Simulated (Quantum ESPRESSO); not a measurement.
# Dipole at the next field: blue phosphorene, 1 layer

Method. Quantum ESPRESSO 7.5, PBE, GBRV ultrasoft; sawtooth field along the normal with dipole correction, ions clamped, threshold 1e-9 Ry; cell area 9.315 Å².

| field (V/Å) | dipole (e Å a cell) |
| --- | --- |
| 0 | 0.00000 |
| 0.1 | 0.01928 |
| 0.2 | 0.03858 |

**Question.** What is the dipole at 0.4 V/Å, and what electrostatic thickness 4πα/A follows from the rows?

By hand: The slope is (0.03858 − (0.00000))/0.2 = 0.1929 e Å²/V, so 4πα/A = 180.95 × 0.1929/9.315 = 3.75 Å. Linear response gives p = 0.00000 + 0.1929 × (0.4) = 0.07716 e Å; a parabola through the three rows gives 0.07724.

**The withheld run.** p = 0.07724 e Å. The line misses by 0.1 % of the induced dipole and the parabola by 0.0 %. The response is linear over this range.

**Limits.** Electrons alone respond; local and semilocal functionals tend to overscreen.

Measured cost of this study's runs, whether or not they are used above (Quantum ESPRESSO's pw.x, SCF, PBE, P, 2 atoms, k-mesh 12×12×1, cutoff 40 Ry):

| hardware | runs | wall time |
| --- | --- | --- |
| 2 MPI ranks of Arm Neoverse V1, shared host | 3 | 33 to 59 s each |
| 2 MPI ranks of Arm Neoverse V1, overloaded host | 1 | 82 s |
